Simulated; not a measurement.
# Decaying states in the gap of YScIn2O6

A new crystal, YScIn2O6: structure, gap and complex bands. It is built by putting In for B in the YScB2O6 structure of space group R-3, with the volume rescaled by atomic radii. The parent structure comes from the Materials Project.

Main program and level: unnamed code; r2SCAN DFT, plane waves, PAW files, in the first sound run; inputs show where later runs differ.

The structure was built from a prototype and need not be the compound's stable phase.

## 1. The structure

The structure is trigonal, space group R-3 (No. 148). The conventional cell has a = 5.268 Å, b = 5.268 Å, c = 17.294 Å, α = 90.00°, β = 90.00°, γ = 120.00°. Nearest to Y lie 6 O at 2.49 Å. Nearest to Sc lie 6 O at 2.29 Å. Nearest to In lie 3 O at 1.49 Å. O has 1 In at 1.49 Å and 1 Sc at 2.29 Å and 1 Y at 2.49 Å nearest. It derives from YScB2O6. In for B in the YScB2O6 structure of space group R-3. Farther neighbours and most contacts between anions are not listed.

Structure file:

```
Y Sc In O
1.0
     2.63421    1.52086    5.76463
    -2.63421    1.52086    5.76463
     0.00000   -3.04172    5.76463
Y Sc In O
1 1 2 6
Cartesian
  0.0000 0.0000 8.6469
  0.0000 0.0000 0.0000
  0.0000 0.0000 4.4101
  0.0000 0.0000 12.8838
  -0.8228 -1.8002 10.1513
  1.9704 0.1876 10.1513
  -1.1476 1.6126 10.1513
  -1.9704 -0.1876 7.1425
  1.1476 -1.6126 7.1425
  0.8228 1.8002 7.1425
```

## 2. Cell and atoms at rest

The substituted atoms don't fit the parent's cell, so cell and atoms relax together. A small smearing keeps the run stable in case the gap closes on the way.

Contents of input.yaml:

```yaml
crystal:
  lattice:
    - [2.634207231, 1.5208602539, 5.7646302104]
    - [-2.634207231, 1.5208602539, 5.7646302104]
    - [0.0, -3.0417205079, 5.7646302104]
  atoms:
    - { symbol: "Y", position: [0.5, 0.5, 0.5] }
    - { symbol: Sc, position: [0.0, 0.0, 0.0] }
    - { symbol: In, position: [0.255007, 0.255007, 0.255007] }
    - { symbol: In, position: [0.744993, 0.744993, 0.744993] }
    - { symbol: O, position: [0.233543, 0.54588, 0.981547] }
    - { symbol: O, position: [0.981547, 0.233543, 0.54588] }
    - { symbol: O, position: [0.54588, 0.981547, 0.233543] }
    - { symbol: O, position: [0.018453, 0.766457, 0.45412] }
    - { symbol: O, position: [0.45412, 0.018453, 0.766457] }
    - { symbol: O, position: [0.766457, 0.45412, 0.018453] }
kpoints:
  mp_grid: { grid: [6, 6, 6] }
scf:
  occupations: { method: gaussian, width: 0.03 }
hamiltonian:
  xc: r2scan
output:
  forces: true
  stress: true
relax:
  f_tol: 0.02
  max_steps: 60
  cell: {}
```

Launch:

```bash
$ dft run input.yaml --threads 2 --pin off --max-ram 4096MiB --backend cpu --events-out ev --progress --plain --runs-dir out
```

Numbers of over 12 decimals in the logs are rounded to 6 here.

The log of the run:

```text
Engine: dft, x86_64-unknown-linux-gnu
Pseudopotentials: kind: paw
Pseudopotential: Y, paw, valence charge 11, recommended cutoff 500 eV (meta_gga), Y.paw
Pseudopotential: Sc, paw, valence charge 11, recommended cutoff 500 eV (meta_gga), Sc.paw
Pseudopotential: In, paw, valence charge 13, recommended cutoff 500 eV (meta_gga), In.paw
Pseudopotential: O, paw, valence charge 6, recommended cutoff 500 eV (meta_gga), O.paw
Functional definition: r2SCAN
  parameter k0 = 0.174
  parameter k1 = 0.065
  parameter a1 = 4.9479
  exchange = r2scan_x(k0 = k0, k1 = k1, a1 = a1)
  correlation = r2scan_c
Crystal: 10 atoms, lattice volume = 138.568 Å³
Basis set: ecut = 500 eV, 3537 PW (Γ), exchange–correlation on 192×192×192 points (64 copies of the dense FFT grid, shifted against one another)
Bands: 52, of which v1, the nominal top of the filled ones, is band 42 counted from 1 (41 counted from 0)
Symmetry: 6 space group operations
Space group: R-3 (ITA 148), of the structure as read, at distance tolerance 5.2e-5 Å
k-points: 40 of 216
Non-local potential: Y, projectors of the file, l = 0: 3, l = 1: 2, l = 2: 2, l = 3: 1
Non-local potential: Sc, projectors of the file, l = 0: 3, l = 1: 2, l = 2: 3, l = 3: 1
Non-local potential: In, projectors of the file, l = 0: 2, l = 1: 2, l = 2: 2, l = 3: 2
Non-local potential: O, projectors of the file, l = 0: 2, l = 1: 2, l = 2: 1
PAW form: soft (Blöchl's): semilocal exchange-correlation on the pseudo side does not see the compensation charge
PAW frozen core: Y, regenerated for the run's functional (the file was generated under x = pbe(κ = 0.804, μ = 0.219515), c = pbe(β = 0.066725))
PAW frozen core: Sc, regenerated for the run's functional (the file was generated under x = pbe(κ = 0.804, μ = 0.219515), c = pbe(β = 0.066725))
PAW frozen core: In, regenerated for the run's functional (the file was generated under x = pbe(κ = 0.804, μ = 0.219515), c = pbe(β = 0.066725))
PAW frozen core: O, regenerated for the run's functional (the file was generated under x = pbe(κ = 0.804, μ = 0.219515), c = pbe(β = 0.066725))
PAW one-centre angular grid: Y, 590 points (default); XC on 160 Gauss nodes
PAW one-centre angular grid: Sc, 590 points (default); XC on 160 Gauss nodes
PAW one-centre angular grid: In, 590 points (default); XC on 289 of its mesh's 2783 points in the sphere
PAW one-centre angular grid: O, 302 points (default); XC on 160 Gauss nodes
Initial density: superposition of atomic densities (neutral atoms: chi_scale 0, normalization atom), corrected by the library's trained network
Initial wavefunctions: pseudopotential atomic-orbital guess
Functional: x = r2scan, c = r2scan; τ floored in thin density (d = 2e-4 eV/Å³)
SCF iter   1: F=—  HF=-20603.600085 eV  |F-HF|=—  |Δ(HF+E_count)|=         —  Δρ=1.81e-2  dr2=5.22e-1  dr2_τ=1.60e0  ethr=1.77e-3  ⟨swp⟩=6.8  Hψ=8647  notcnv=0
preconditioner: auto → Resta (q_TF=auto, 2.510 Å⁻¹)  ε∞=4.1  [insulator: Δε(μ)=2.220 eV  Ē_g=15.456 eV  σ=0.030 eV  W_gap=1.00  n_scr=34 (ndim 8)  ℏωp=27.1 eV  f_vac=0.009  D(μ)=0.00/eV (n_scr^D=0)  ε∞_Penn≈4.1]
SCF iter   2: F=—  HF=-20603.779904 eV  |F-HF|=—  |Δ(HF+E_count)|=   1.80e-1  Δρ=6.78e-3  dr2=3.18e-2  dr2_τ=1.10e-2  ethr=6.22e-4  ⟨swp⟩=4.0  Hψ=4645  notcnv=0  defer=73
SCF iter   3: F=—  HF=-20603.781550 eV  |F-HF|=—  |Δ(HF+E_count)|=   1.65e-3  Δρ=2.90e-3  dr2=8.82e-3  dr2_τ=7.23e-4  ethr=3.79e-5  ⟨swp⟩=3.0  Hψ=3815  notcnv=0  defer=33
automatic band count: iteration 3 solves 51 bands in place of 52: the levels show a gap, and the empty bands left out lie too high to hold charge; the band table lists the bands solved (type scf.n_extra_bands for more)
SCF iter   4: F=—  HF=-20603.782129 eV  |F-HF|=—  |Δ(HF+E_count)|=   5.79e-4  Δρ=9.89e-4  dr2=1.15e-3  dr2_τ=1.61e-4  ethr=1.05e-5  ⟨swp⟩=2.0  Hψ=3038  notcnv=0  defer=33
SCF iter   5: F=—  HF=-20603.782189 eV  |F-HF|=—  |Δ(HF+E_count)|=   6.03e-5  Δρ=2.35e-4  dr2=8.92e-5  dr2_τ=7.17e-6  ethr=1.37e-6  ⟨swp⟩=2.0  Hψ=2718  notcnv=0  defer=33
SCF iter   6: F=—  HF=-20603.782267 eV  |F-HF|=—  |Δ(HF+E_count)|=   7.74e-5  Δρ=4.65e-5  dr2=2.66e-6  dr2_τ=3.59e-7  ethr=1.06e-7  ⟨swp⟩=2.2  Hψ=3159  notcnv=0  defer=33
SCF iter   7: F=-20603.782269 eV  HF=-20603.782268 eV  |F-HF|=2.94e-8  |Δ(HF+E_count)|=   1.56e-6  Δρ=8.84e-6  dr2=9.08e-8  dr2_τ=1.18e-8  ethr=1.19e-10  ⟨swp⟩=3.3  Hψ=8823  notcnv=0
SCF 1 converged in 7 iterations: F = -20603.782269 eV  dr2 = 9.08e-8
  greatest PAW one-centre occupation: 0.998 electrons in one spin orbital (limit 2), on the Sc atom at site 1 (counted from 0), in its partial waves of l = 0
relax step   1: F+E_penalty+E_count = -20603.78226851 eV  Δ(F+E_penalty+E_count) = +0.000e0 eV  max|allowed force component| = 4.068e1 eV/Å  Δτ_max = 0.0000 Å  P = +123.871 GPa  Ω = 138.568 Å³  (7 SCF iters, dr2 threshold 1.00e-7 eV, accepted)
Crystal: 10 atoms, lattice volume = 144.711 Å³
Basis set: ecut = 500 eV, 3633 PW (Γ), exchange–correlation on 192×192×192 points (64 copies of the dense FFT grid, shifted against one another)
Initial density: handed on by an earlier stage of this run
Initial wavefunctions: those handed on with the density
iter 1 solved again at ethr=2.05e-3 eV; its pass at ethr=3.10e-3 eV (dr2=1.72e0 eV) is discarded
SCF iter   1: F=—  HF=-20637.287122 eV  |F-HF|=—  |Δ(HF+E_count)|=         —  Δρ=3.78e-2  dr2=1.72e0  dr2_τ=1.20e1  ethr=2.05e-3  ⟨swp⟩=1.0  Hψ=11574  notcnv=0
automatic band count: iteration 1 solves 48 bands in place of 52: the levels show a gap, and the empty bands left out lie too high to hold charge; the band table lists the bands solved (type scf.n_extra_bands for more)
preconditioner: auto → Resta (q_TF=auto, 2.492 Å⁻¹)  ε∞=4.7  [insulator: Δε(μ)=2.702 eV  Ē_g=13.853 eV  σ=0.030 eV  W_gap=1.00  n_scr=34 (ndim 8)  ℏωp=26.6 eV  f_vac=0.011  D(μ)=0.00/eV (n_scr^D=0)  ε∞_Penn≈4.7]
SCF iter   2: F=—  HF=-20637.572543 eV  |F-HF|=—  |Δ(HF+E_count)|=   2.85e-1  Δρ=1.19e-2  dr2=1.13e-1  dr2_τ=4.01e-2  ethr=2.05e-3  ⟨swp⟩=2.9  Hψ=3548  notcnv=0
SCF iter   3: F=—  HF=-20637.578903 eV  |F-HF|=—  |Δ(HF+E_count)|=   6.36e-3  Δρ=5.38e-3  dr2=2.40e-2  dr2_τ=1.41e-3  ethr=1.34e-4  ⟨swp⟩=3.2  Hψ=3327  notcnv=0  defer=12
SCF iter   4: F=—  HF=-20637.583854 eV  |F-HF|=—  |Δ(HF+E_count)|=   4.95e-3  Δρ=1.05e-3  dr2=8.65e-4  dr2_τ=9.01e-5  ethr=2.86e-5  ⟨swp⟩=2.0  Hψ=3502  notcnv=0  defer=14
SCF iter   5: F=—  HF=-20637.584339 eV  |F-HF|=—  |Δ(HF+E_count)|=   4.85e-4  Δρ=2.73e-4  dr2=8.78e-5  dr2_τ=1.11e-5  ethr=1.03e-6  ⟨swp⟩=2.0  Hψ=3026  notcnv=0  defer=14
[...]
relax step   4: F+E_penalty+E_count = -20645.90133545 eV  Δ(F+E_penalty+E_count) = -2.865e0 eV  max|allowed force component| = 2.134e0 eV/Å  Δτ_max = 0.0957 Å  P = +6.955 GPa  Ω = 135.342 Å³  energy of the carried Pulay correction = +5.884e-3 eV  (7 SCF iters, dr2 threshold 1.00e-6 eV, accepted)
relax step   5: F+E_penalty+E_count = -20646.69377916 eV  Δ(F+E_penalty+E_count) = -7.924e-1 eV  max|allowed force component| = 6.631e-1 eV/Å  Δτ_max = 0.1956 Å  P = +2.599 GPa  Ω = 134.205 Å³  energy of the carried Pulay correction = +7.991e-3 eV  (7 SCF iters, dr2 threshold 1.00e-6 eV, accepted)
relax step   6: F+E_penalty+E_count = -20647.05141982 eV  Δ(F+E_penalty+E_count) = -3.576e-1 eV  max|allowed force component| = 5.004e-1 eV/Å  Δτ_max = 0.1927 Å  P = +0.510 GPa  Ω = 135.120 Å³  energy of the carried Pulay correction = +6.294e-3 eV  (7 SCF iters, dr2 threshold 1.00e-6 eV, accepted)
relax step   7: F+E_penalty+E_count = -20647.32290589 eV  Δ(F+E_penalty+E_count) = -2.715e-1 eV  max|allowed force component| = 3.442e-1 eV/Å  Δτ_max = 0.1624 Å  P = +0.426 GPa  Ω = 136.779 Å³  energy of the carried Pulay correction = +3.246e-3 eV  (7 SCF iters, dr2 threshold 1.00e-6 eV, accepted)
relax step   8: F+E_penalty+E_count = -20647.33546778 eV  Δ(F+E_penalty+E_count) = -1.256e-2 eV  max|allowed force component| = 5.802e-1 eV/Å  Δτ_max = 0.1951 Å  P = +1.481 GPa  Ω = 139.892 Å³  energy of the carried Pulay correction = -2.376e-3 eV  (7 SCF iters, dr2 threshold 1.00e-6 eV, accepted)
relax step   9: F+E_penalty+E_count = -20647.43827489 eV  Δ(F+E_penalty+E_count) = -1.028e-1 eV  max|allowed force component| = 1.848e-1 eV/Å  Δτ_max = 0.0772 Å  P = +0.542 GPa  Ω = 139.083 Å³  energy of the carried Pulay correction = -9.281e-4 eV  (7 SCF iters, dr2 threshold 1.00e-6 eV, accepted)
relax step  10: F+E_penalty+E_count = -20647.44065624 eV  Δ(F+E_penalty+E_count) = -2.381e-3 eV  max|allowed force component| = 2.543e-1 eV/Å  Δτ_max = 0.0768 Å  P = -0.357 GPa  Ω = 139.792 Å³  energy of the carried Pulay correction = -2.197e-3 eV  (7 SCF iters, dr2 threshold 1.00e-6 eV, accepted)
relax step  11: F+E_penalty+E_count = -20647.45500143 eV  Δ(F+E_penalty+E_count) = -1.435e-2 eV  max|allowed force component| = 6.711e-3 eV/Å  Δτ_max = 0.0398 Å  P = +0.032 GPa  Ω = 139.552 Å³  energy of the carried Pulay correction = -1.768e-3 eV  (6 SCF iters, dr2 threshold 1.00e-6 eV, accepted)
relax step  12: F+E_penalty+E_count = -20647.45538698 eV  Δ(F+E_penalty+E_count) = -3.855e-4 eV  max|allowed force component| = 6.570e-3 eV/Å  Δτ_max = 0.0000 Å  P = -0.161 GPa  Ω = 139.552 Å³  stress off target by 2.01e-1 GPa  SCF on the basis re-selected at this cell (its energy is not comparable with the rows above)  (7 SCF iters)
relax step  13: F+E_penalty+E_count = -20647.45557498 eV  Δ(F+E_penalty+E_count) = -1.880e-4 eV  max|allowed force component| = 7.540e-3 eV/Å  Δτ_max = 0.0011 Å  P = -0.007 GPa  Ω = 139.376 Å³  energy of the carried Pulay correction = +9.355e-5 eV  (5 SCF iters, dr2 threshold 1.01e-7 eV, accepted)
iter 1 solved again at ethr=2.26e-8 eV; its pass at ethr=3.10e-3 eV (dr2=1.90e-5 eV) is discarded
SCF iter   1: F=—  HF=-20647.455443 eV  |F-HF|=—  |Δ(HF+E_count)|=         —  Δρ=8.28e-6  dr2=6.55e-8  dr2_τ=2.02e-8  ethr=2.26e-8  ⟨swp⟩=4.0  Hψ=15253  notcnv=0
preconditioner: auto → Resta (q_TF=auto, 2.507 Å⁻¹)  ε∞=3.9  [insulator: Δε(μ)=3.391 eV  Ē_g=16.607 eV  σ=0.030 eV  W_gap=1.00  n_scr=34 (ndim 8)  ℏωp=28.1 eV  f_vac=0.103  D(μ)=0.00/eV (n_scr^D=0)  ε∞_Penn≈3.9]
SCF iter   2: F=—  HF=-20647.455474 eV  |F-HF|=—  |Δ(HF+E_count)|=   3.05e-5  Δρ=4.34e-6  dr2=2.09e-8  dr2_τ=2.49e-9  ethr=7.80e-11  ⟨swp⟩=2.0  Hψ=3439  notcnv=0
SCF iter   3: F=—  HF=-20647.455474 eV  |F-HF|=—  |Δ(HF+E_count)|=   7.59e-9  Δρ=1.93e-6  dr2=5.90e-9  dr2_τ=6.45e-10  ethr=2.49e-11  ⟨swp⟩=2.2  Hψ=2801  notcnv=0
SCF iter   4: F=—  HF=-20647.455474 eV  |F-HF|=—  |Δ(HF+E_count)|=   1.24e-9  Δρ=4.87e-7  dr2=2.65e-10  dr2_τ=2.70e-11  ethr=7.03e-12  ⟨swp⟩=2.0  Hψ=2808  notcnv=0
SCF iter   5: F=-20647.455474 eV  HF=-20647.455474 eV  |F-HF|=7.28e-12  |Δ(HF+E_count)|=  1.02e-10  Δρ=6.11e-8  dr2=6.85e-12  dr2_τ=3.14e-12  ethr=1.00e-12  ⟨swp⟩=4.0  Hψ=7060  notcnv=0
SCF 14 converged in 5 iterations: F = -20647.455474 eV  dr2 = 6.85e-12
relax step  14: F+E_penalty+E_count = -20647.45547389 eV  Δ(F+E_penalty+E_count) = +1.011e-4 eV  max|allowed force component| = 7.575e-3 eV/Å  Δτ_max = 0.0000 Å  P = -0.007 GPa  Ω = 139.376 Å³  stress off target by 1.52e-2 GPa  SCF on the basis re-selected at this cell (its energy is not comparable with the rows above)  (5 SCF iters)
basis re-selected at this cell: Δ(F+E_penalty+E_count) = +1.011e-4 eV, ΔP = +0.000 GPa vs the last step (what re-selecting the basis moved, of the pressure what is left beyond the Pulay correction that the steps carried, after the strain that the cell walked since its last selection, with what the two solves' SCF thresholds leave and, on support functions, any second-order correction that the steps lacked; it is no m [...]
SCF converged after 5 iterations
Free energy (F): -20647.455474 eV
Harris-Foulkes:  -20647.455474 eV  (|F-HF|=7.28e-12)
Internal energy: -20647.455474 eV  (E = F + TS)
E sigma→0 (E₀):  -20647.455474 eV
Fermi energy:    8.812071 eV
--- Per-component energies (eV) ---
  E_band       = -376.099033
  E_kinetic    = 2119.362926
  E_local      = -6267.309252  (includes V_loc(G=0)·N_el)
  E_nonlocal   = 1154.766857
  E_hartree    = 2394.716176
  E_xc         = -1112.952870
  E_vxc        = -1214.783931  (∫ρ·V_xc dr)
  E_paw        = -13145.516121  (= ΣΔE_a)
  E_vpaw       = -1034.480873  (= ΣTr[D̂ρ^β])
  E_aug_tail   = 0.005976  (compensation charges beyond the density's cutoff)
  E_vtau       = 76.906991  (kinetic-family band-sum trace: ∫τ·v_τ [+ j·A + Jᵃ·Aᵃ] dr)
  E_ewald      = -5791.876166
  E_core_change = 1.347001  (= ΣΔE_core)
  E_smearing   = -0.000000  (= −TS)
  E_closure    = 0.000000  (closes the sum)
  Σ components = -20647.455474   (vs F -20647.455474, Δ=0.00e0)
--- Forces (eV/Å), atoms counted from 1 ---
  atom   1  Y      0.00000000     0.00000000    -0.00000000
  atom   2  Sc     0.00000000     0.00000000     0.00000000
  atom   3  In     0.00000000     0.00000000    -0.00084113
  atom   4  In     0.00000000    -0.00000000     0.00084113
  atom   5  O     -0.00673471    -0.00348523     0.00521883
  atom   6  O      0.00638565    -0.00408981     0.00521883
  atom   7  O      0.00034906     0.00757504     0.00521883
  atom   8  O     -0.00638565     0.00408981    -0.00521883
  atom   9  O     -0.00034906    -0.00757504    -0.00521883
  atom  10  O      0.00673471     0.00348523    -0.00521883
  max |Σ_I F_I| component: 5.20e-18 eV/Å
--- Stress (GPa, compression-positive) ---
       -0.015179      -0.000001       0.000000
        0.000001      -0.015179      -0.000000
        0.000000      -0.000000       0.010278
  P = ⅓ Tr σ = -0.0067 GPa (-0.067 kbar)
--- Relaxed structure (12 steps of the walk, 12 accepted, 2 SCFs on fresh bases) ---
  F+E_penalty+E_count = -20647.45547389 eV   max|allowed force component| = 7.575e-3 eV/Å   (the final SCF, on the basis selected at the relaxed cell)
  cell:  # Å, volume = 139.3758 Å³
    - [2.754175, 1.590123, 5.304127]
    - [-2.754175, 1.590123, 5.304127]
    - [-3.1944288626096893e-18, -3.180247, 5.304127]
  atoms:
    - { symbol: Y, position: [0.500000, 0.500000, 0.500000] }
    - { symbol: Sc, position: [-6.057185082169988e-19, 8.43063350028203e-19, -1.0945155978280266e-19] }
    - { symbol: In, position: [0.302815, 0.302815, 0.302815] }
    - { symbol: In, position: [0.697185, 0.697185, 0.697185] }
    - { symbol: O, position: [0.278959, 0.620009, 0.891093] }
    - { symbol: O, position: [0.891093, 0.278959, 0.620009] }
    - { symbol: O, position: [0.620009, 0.891093, 0.278959] }
    - { symbol: O, position: [0.108907, 0.721041, 0.379991] }
    - { symbol: O, position: [0.379991, 0.108907, 0.721041] }
    - { symbol: O, position: [0.721041, 0.379991, 0.108907] }
```

Elapsed: 3.7 min, on 2 threads of Intel Xeon Platinum 8259CL at 2.50GHz (Skylake/Cascade Lake), shared host; peak memory 1.2 GiB; 7.2 min of CPU time.

Step by step:

| step | energy less that of the first step (eV) | largest force component (eV/Å) | pressure (GPa) | volume (Å³) |
| --- | --- | --- | --- | --- |
| 1 | 0.0000 | 40.6787 | 123.87 | 138.57 |
| 2 | -33.8021 | 11.4306 | 29.80 | 144.71 |
| 3 | -39.2545 | 5.9981 | 14.85 | 140.78 |
| 4 | -42.1191 | 2.1339 | 6.96 | 135.34 |
| 5 | -42.9115 | 0.6631 | 2.60 | 134.20 |
| 6 | -43.2692 | 0.5004 | 0.51 | 135.12 |
| 7 | -43.5406 | 0.3442 | 0.43 | 136.78 |
| 8 | -43.5532 | 0.5802 | 1.48 | 139.89 |
| 9 | -43.6560 | 0.1848 | 0.54 | 139.08 |
| 10 | -43.6584 | 0.2543 | -0.36 | 139.79 |
| 11 | -43.6727 | 0.0067 | 0.03 | 139.55 |
| 12* | -43.6731 | 0.0066 | -0.16 | 139.55 |
| 13 | -43.6733 | 0.0075 | -0.01 | 139.38 |
| 14* | -43.6732 | 0.0076 | -0.01 | 139.38 |

Relaxation steps marked * repeat the geometry before them on a plane-wave basis chosen anew for their cell, so energy and pressure can jump there.

Forces are held to the 6 operations that the run works with; a distortion that breaks them can't arise in this run.

| conventional cell, symmetrised | before | after | change |
| --- | --- | --- | --- |
| a (Å) | 5.268 | 5.508 | +4.6 % |
| b (Å) | 5.268 | 5.508 | +4.6 % |
| c (Å) | 17.294 | 15.912 | -8.0 % |
| volume (Å³/atom) | 13.86 | 13.94 | +0.6 % |

The atoms that moved most (Å, as changes of fractional coordinates times the final cell):

| atom | dx | dy | dz | length |
| --- | --- | --- | --- | --- |
| In3 | 0.000 | 0.000 | 0.761 | 0.761 |
| In4 | 0.000 | 0.000 | -0.761 | 0.761 |
| O7 | 0.453 | -0.170 | 0.154 | 0.508 |
| O5 | -0.079 | 0.478 | 0.154 | 0.508 |
| O6 | -0.374 | -0.307 | 0.154 | 0.508 |
| O10 | 0.079 | -0.478 | -0.154 | 0.508 |
| O8 | 0.374 | 0.307 | -0.154 | 0.508 |
| O9 | -0.453 | 0.170 | -0.154 | 0.508 |

Numbers from this step:

- free energy: -20647.4555 eV
- Fermi energy: 8.812 eV
- pressure: -0.006693 GPa

The largest force component on a free atom ends at 0.0076 eV/Å.

[end of part 1 of 3]

[Logs are printed without paths, hosts, clocks, repeated set-up lines and the standing remarks that a program may print on its own settings, such as how far it seeks lower states.]

[Hosts, paths, dates, database ids (printed as entryN), source tags and the programs' standing remarks are cut or masked in the printed files.]

[New means built here by substitution; the compound itself may be known and measured.]
